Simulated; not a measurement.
# Simulated STM of Cr monolayer on Al(100), started antiferromagnetic, part 3 of 3

What would an STM show on Cr monolayer on Al(100), started antiferromagnetic at several biases?

Plane-wave DFT, PBE, built-in PAW (the session's first sound run).

So far, work function, upper face (eV): step 2 (relaxing the slab, PBE) 4.36; step 3 (images and spectra, PBE) 4.34; step 4 (another functional: hamiltonian.xc = "rpbe") 4.21; step 5 (another functional: hamiltonian.xc = "r2scan") 4.34.

### Step 7. A changed input: kpoints.mp_grid.grid = [20, 20, 1]

Another changed input: it repeats the earlier run that gave the images with kpoints.mp_grid.grid from [16, 16, 1] to [20, 20, 1]; its output block differs too.

Contents of input.yaml:

```yaml
crystal:
  lattice:
    - [4.05, 0.0, 0.0]
    - [0.0, 4.05, 0.0]
    - [0.0, 0.0, 25.1]
  atoms:
    - { symbol: Al, position: [0.0, 0.0, 0.3386454183] }
    - { symbol: Al, position: [0.5, 0.5, 0.3386454183] }
    - { symbol: Al, position: [0.0, 0.5, 0.4193227092] }
    - { symbol: Al, position: [0.5, 0.0, 0.4193227092] }
    - { symbol: Al, position: [0.0, 0.0, 0.5026893476] }
    - { symbol: Al, position: [0.5, 0.5, 0.5026893487] }
    - { symbol: Al, position: [0.0, 0.5, 0.5855016071] }
    - { symbol: Al, position: [0.5, 0.0, 0.5855016071] }
    - { symbol: Cr, position: [0.0, 0.0, 0.6584416632], spin: 3.0 }
    - { symbol: Cr, position: [0.5, 0.5, 0.6584416406], spin: -3.0 }
magnetization:
  spin_polarized: true
kpoints:
  mp_grid: { grid: [20, 20, 1] }
hamiltonian:
  xc: pbe
scf:
  occupations: { method: fermi_dirac, width: 0.05 }
  convergence: { dr2_threshold: 1.0e-09 }
  n_extra_bands: 22
efield:
  axis: 3
  dipole_correction: true
  ramp_position: 0.97
  ramp_width: 0.06
output:
  band_densities: [{ e_range: [-1.0, 0] }, { e_range: [0, 1.0] }]
  write_potential: true
  write_density: true
  volumetric_format: npy
```

The run is started by

```
$ dft run input.yaml --threads 4 --pin off --max-ram 6144MiB --backend cpu --events-out ev --progress --plain --runs-dir out
```

Elapsed: 2 min, on 4 threads of Arm Neoverse V1, shared host; peak memory 2.9 GiB; 8 min of CPU time.

This step gave:

```yaml
energy_at_zero_smearing: -11051.7722 eV
work_function_upper_face: 4.336 eV
work_function_lower_face: 4.360 eV
dipole_along_the_normal: 0.002110 e·Å
decay_constant_at_minus_1_v: 1.108 Å⁻¹
decay_constant_at_plus_1_v: 1.082 Å⁻¹
step_between_the_vacuum_levels: -0.02328 eV
```

Tip height over the top atom over a1 and a2. Constant current at the density 9.261e-04 e/Å^3, sample bias -1 V.

Ten even steps from '0' (2.978 Å) to '9' (3.020 Å), each cell a mean:
```
999887654321100000112345678899
999887654322110001122345678899
888776654432211111223445667788
777666554443332223334445566677
666555555444444444444455555566
444444455555555555555555444444
333334445566667776666554443333
122233445667788888776654433222
011123345677889998877654332111
000112345678899999887654321100
000012345678999999987654321000
000112345678899999887654321100
001122345678899999887654322110
111223445667788888776654432211
223334445566677777666554443332
444444455555566666555555444444
555555555444444444444455555555
776666554443333333334445566667
888776654433222122233445667788
998877654332111011123345677889
999887654321100000112345678899
999987654321000000012345678999
```
Columns: a1 from 0 to 0.967; rows upwards: a2 from 0 to 0.967.

Tip height over the top atom over a1 and a2. Constant current at the density 9.261e-04 e/Å^3, sample bias -1 V, tip polarisation 0.4 along the up spin.

Values in Å, 12 rows by 16 columns, each cell a mean:
```
3.08 3.07 3.06 3.04 3.03 3.01 2.99 2.98 2.98 2.98 3.00 3.02 3.03 3.05 3.07 3.07
3.06 3.06 3.05 3.03 3.02 3.00 2.98 2.98 2.97 2.98 2.99 3.01 3.02 3.04 3.05 3.06
3.04 3.04 3.03 3.02 3.00 2.99 2.97 2.97 2.97 2.97 2.98 2.99 3.01 3.02 3.03 3.04
3.01 3.01 3.01 3.00 2.99 2.97 2.96 2.96 2.96 2.96 2.97 2.98 2.99 3.00 3.01 3.01
2.99 2.99 2.98 2.98 2.97 2.96 2.96 2.95 2.95 2.95 2.96 2.97 2.97 2.98 2.99 2.99
2.98 2.98 2.97 2.97 2.96 2.96 2.95 2.95 2.95 2.95 2.95 2.96 2.97 2.97 2.98 2.98
2.98 2.98 2.98 2.97 2.96 2.96 2.95 2.95 2.95 2.95 2.95 2.96 2.97 2.97 2.98 2.98
3.00 3.00 2.99 2.98 2.97 2.97 2.96 2.95 2.95 2.96 2.96 2.97 2.98 2.99 2.99 3.00
3.03 3.02 3.01 3.00 2.99 2.98 2.97 2.96 2.96 2.96 2.97 2.99 3.00 3.01 3.02 3.02
3.05 3.05 3.04 3.02 3.01 2.99 2.98 2.97 2.97 2.97 2.98 3.00 3.02 3.03 3.04 3.05
3.07 3.06 3.05 3.04 3.02 3.00 2.99 2.98 2.98 2.98 2.99 3.01 3.03 3.05 3.06 3.07
3.08 3.07 3.06 3.05 3.03 3.01 2.99 2.98 2.98 2.98 3.00 3.02 3.04 3.05 3.07 3.08
```
Columns: a1 from 0 to 0.967; rows upwards: a2 from 0 to 0.967.

Tip height over the top atom over a1 and a2. Constant current at the density 8.812e-04 e/Å^3, sample bias +1 V.

Values in Å, 12 rows by 16 columns, each cell a mean:
```
3.05 3.04 3.03 3.02 2.99 2.97 2.95 2.94 2.93 2.94 2.96 2.98 3.01 3.02 3.04 3.05
3.03 3.03 3.02 3.01 3.00 2.98 2.97 2.96 2.96 2.96 2.97 2.99 3.00 3.02 3.03 3.03
3.01 3.01 3.01 3.01 3.00 3.00 2.99 2.99 2.99 2.99 3.00 3.00 3.00 3.01 3.01 3.01
2.98 2.98 2.99 3.00 3.00 3.01 3.02 3.02 3.02 3.02 3.01 3.01 3.00 2.99 2.98 2.98
2.95 2.95 2.97 2.99 3.01 3.02 3.03 3.04 3.04 3.04 3.03 3.01 3.00 2.98 2.96 2.95
2.93 2.94 2.96 2.98 3.01 3.03 3.04 3.05 3.05 3.05 3.03 3.02 2.99 2.97 2.95 2.93
2.93 2.94 2.96 2.98 3.01 3.02 3.04 3.05 3.05 3.04 3.03 3.02 2.99 2.97 2.95 2.94
2.96 2.96 2.97 2.99 3.00 3.02 3.03 3.03 3.03 3.03 3.02 3.01 3.00 2.98 2.97 2.96
2.99 2.99 3.00 3.00 3.00 3.01 3.01 3.01 3.01 3.01 3.01 3.01 3.00 3.00 2.99 2.99
3.02 3.02 3.01 3.01 3.00 2.99 2.98 2.98 2.98 2.98 2.99 3.00 3.00 3.01 3.02 3.02
3.04 3.04 3.03 3.01 3.00 2.98 2.96 2.95 2.95 2.95 2.97 2.99 3.01 3.02 3.03 3.04
3.05 3.05 3.03 3.02 2.99 2.97 2.95 2.93 2.93 2.94 2.96 2.98 3.01 3.03 3.04 3.05
```
Columns: a1 from 0 to 0.967; rows upwards: a2 from 0 to 0.967.

Tip height over the top atom over a1 and a2. Constant current at the density 8.812e-04 e/Å^3, sample bias +1 V, tip polarisation 0.4 along the up spin.

Values in Å, 12 rows by 16 columns, each cell a mean:
```
3.16 3.15 3.13 3.09 3.05 3.01 2.97 2.94 2.93 2.95 2.98 3.03 3.07 3.11 3.14 3.15
3.13 3.12 3.10 3.07 3.04 3.00 2.96 2.93 2.93 2.94 2.97 3.01 3.05 3.09 3.11 3.13
3.08 3.08 3.06 3.04 3.01 2.97 2.94 2.92 2.92 2.93 2.96 2.99 3.02 3.05 3.07 3.08
3.03 3.02 3.01 2.99 2.97 2.95 2.93 2.91 2.91 2.92 2.94 2.96 2.98 3.00 3.01 3.02
2.96 2.96 2.96 2.95 2.94 2.92 2.91 2.90 2.90 2.91 2.92 2.93 2.94 2.95 2.96 2.96
2.93 2.93 2.93 2.92 2.92 2.91 2.90 2.90 2.90 2.90 2.91 2.91 2.92 2.93 2.93 2.93
2.94 2.94 2.94 2.93 2.92 2.91 2.91 2.90 2.90 2.90 2.91 2.92 2.93 2.93 2.94 2.94
2.99 2.98 2.97 2.96 2.95 2.93 2.92 2.91 2.91 2.91 2.92 2.94 2.95 2.97 2.98 2.98
3.05 3.04 3.03 3.01 2.99 2.96 2.93 2.92 2.91 2.93 2.95 2.97 3.00 3.02 3.04 3.05
3.10 3.10 3.08 3.05 3.02 2.98 2.95 2.93 2.92 2.94 2.96 3.00 3.03 3.07 3.09 3.10
3.14 3.14 3.11 3.08 3.04 3.00 2.96 2.93 2.93 2.94 2.98 3.02 3.06 3.10 3.13 3.14
3.16 3.15 3.13 3.10 3.06 3.01 2.97 2.94 2.93 2.95 2.99 3.03 3.08 3.11 3.14 3.16
```
Columns: a1 from 0 to 0.967; rows upwards: a2 from 0 to 0.967.

```tsv
quantity	this run	earlier run	difference
work function, upper face (eV)	4.336	4.341	-0.0048
work function, lower face (eV)	4.360	4.363	-0.0032
dipole along the normal (e·Å)	0.002110	0.001962	1.5e-4
decay constant at -1 V (Å⁻¹)	1.108	1.108	2.3e-4
corrugation at -1 V, setpoint from 3 Å (Å)	0.04204	0.04166	3.7e-4
corrugation at -1 V, setpoint from 3 Å, polarised tip (Å)	0.1333	0.1355	-0.0022
decay constant at +1 V (Å⁻¹)	1.082	1.070	0.012
corrugation at +1 V, setpoint from 3 Å (Å)	0.1267	0.1270	-3.0e-4
```

What moves beyond 0.01 in its unit (for the dipole 0.5 % and 5e-5 e·Å, for corrugations under 0.1 Å a tenth of their size): dipole along the normal (+0.000148 e·Å) and decay constant at +1 V (+0.0118 Å⁻¹).

### Step 8. What came out

- work function: 4.34 eV
- filled states, sample bias -0.3 V, setpoint the mean density at 3 Å: corrugation 0.058 Å, highest over Cr
- filled states, sample bias -0.3 V, setpoint the mean density at 5 Å: corrugation 0.0045 Å, too flat to name a site
- filled states, sample bias -1 V, setpoint the mean density at 3 Å: corrugation 0.042 Å, highest over Cr
- filled states, sample bias -1 V, setpoint the mean density at 5 Å: corrugation 0.0011 Å, too flat to name a site
- filled states, sample bias -2 V, setpoint the mean density at 3 Å: corrugation 0.027 Å, highest over Cr
- filled states, sample bias -2 V, setpoint the mean density at 5 Å: corrugation 0.0019 Å, too flat to name a site
- empty states, sample bias +0.3 V, setpoint the mean density at 3 Å: corrugation 0.095 Å, highest over Cr
- empty states, sample bias +0.3 V, setpoint the mean density at 5 Å: corrugation 0.014 Å, highest over Cr
- empty states, sample bias +1 V, setpoint the mean density at 3 Å: corrugation 0.13 Å, highest over Cr
- empty states, sample bias +1 V, setpoint the mean density at 5 Å: corrugation 0.022 Å, highest over Cr
- empty states, sample bias +2 V, setpoint the mean density at 3 Å: corrugation 0.086 Å, highest over Cr
- empty states, sample bias +2 V, setpoint the mean density at 5 Å: corrugation 0.0065 Å, too flat to name a site

What this shows: The bright spots lie over Cr in the filled states and over Cr in the empty states, with corrugations from 0.0011 to 0.13 Å. Between 3 and 5 Å the density falls as exp(−2κz) with κ from 0.91 to 1.14 Å⁻¹, so the current drops by a factor of 6.2 to 9.7 per ångström. A spin-polarised tip changes the corrugation; over all biases run the largest change is from 0.095 to 0.28 Å. Atoms of opposite moment, alike to a plain tip, then look different. The Tersoff-Hamann model takes an s-wave tip and leaves out forces between tip and sample. The in-plane cell was held at the value typed in, not relaxed. The magnetic order is the one reached from the typed start; other orders were not compared.

[Logs are printed without paths, hosts, clocks, repeated set-up lines and the standing remarks that a program may print on its own settings, such as how far it seeks lower states.]

[Hosts, paths, dates, database ids (printed as entryN), source tags and the programs' standing remarks are cut or masked in the printed files.]
